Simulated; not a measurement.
Entries from a set of simulations; values are calculated unless marked as measured.

```xyz
4
Lattice="8.735 0.000 0.000 0.000 8.735 0.000 0.000 0.000 3.789" Properties=species:S:1:pos:R:3 subject="The perfect Ir wire along [100], 4 atoms a period" method="DFT PBE, plane waves, PAW; relaxation of a wire's period; PAW set soft_1 (and 1 further level or step)" program="unnamed code" settings_of_one_run="cutoff 420 eV, 1×1×21 k-mesh, Fermi-Dirac occupations, smearing width 0.05 eV, PAW set soft 1" cost="2 runs, 24 s in all on 4 threads of Arm Neoverse V1, shared host (the runs of this entry)" notes="Values taken over the cell’s volume include its vacuum. Spin-orbit coupling is left out. Spin-orbit coupling is left out, which matters for the bands of heavy atoms." cell_length_pbe="3.789 Å" ballistic_conductance_by_band_crossings_a_lower_bound_pbe="4 G₀"
Ir    3.503    3.503    0.000
Ir    5.232    5.232    0.000
Ir    3.503    5.232    1.895
Ir    5.232    3.503    1.895
```

[Logs are printed without paths, hosts, clocks, repeated set-up lines and the standing remarks that a program may print on its own settings, such as how far it seeks lower states.]

[Hosts, paths, dates, database ids (printed as entryN), source tags and the programs' standing remarks are cut or masked in the printed files.]
